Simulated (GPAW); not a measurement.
Two runs on SrCl2 (1T monolayer).

The cell holds 3 atoms: 1 Sr and 2 Cl. Its edges and angles: a = 4.305 Å, b = 4.305 Å, c = 14.400 Å, α = 90.0°, β = 90.0°, γ = 120.0°. Vacuum lies along c.

```
Sr Cl
1.0
     4.30535    0.00000    0.00000
    -2.15267    3.72854    0.00000
     0.00000    0.00000   14.40000
Sr Cl
1 2
Direct
  0.00000 0.00000 0.50000
  0.33333 0.66667 0.59552
  0.66667 0.33333 0.40448
```

The structure was relaxed with LDA. The runs that relaxed it are not among those shown.

The first (GPAW, one-shot HSE06 on LDA, PAW, 6×6×1 mesh, static) moved the gap on the mesh from 5.77 eV to 7.47 eV.

What gap does the second give (GPAW, one-shot Hartree-Fock on LDA, PAW, 6×6×1 mesh, static)?

14.13 eV, that is +6.66 eV from the first. Without screening, exchange opens the gap far too much.

Wall times in the study that this comes from, which may hold more runs than are used here (GPAW, SrCl2, 3 atoms, cutoff 450 eV), all on 8 MPI ranks of Intel Xeon Platinum 8375C at 2.90GHz (Ice Lake), shared host:

| run | level | k-mesh | wall time |
| --- | --- | --- | --- |
| SCF | LDA | 9×9×1 | 18 s |
| hybrid levels | HSE06 on LDA | 6×6×1 | 8.1 s |
| hybrid levels | Hartree-Fock on LDA | 6×6×1 | 10 s |

Each time is that of one step. Some steps read the files of earlier runs, which need not all be listed here.

[Paths, hosts, dates, memory and timing lines, banners, echoed tables and standing remarks are left out of the program output.]

[Logs are printed without paths, hosts, clocks, repeated set-up lines and the standing remarks that a program may print on its own settings, such as how far it seeks lower states.]

[Runs of the session that timed out or met a known fault of the program may be left out.]

[Hosts, paths, dates, database ids (printed as entryN), source tags and the programs' standing remarks are cut or masked in the printed files.]
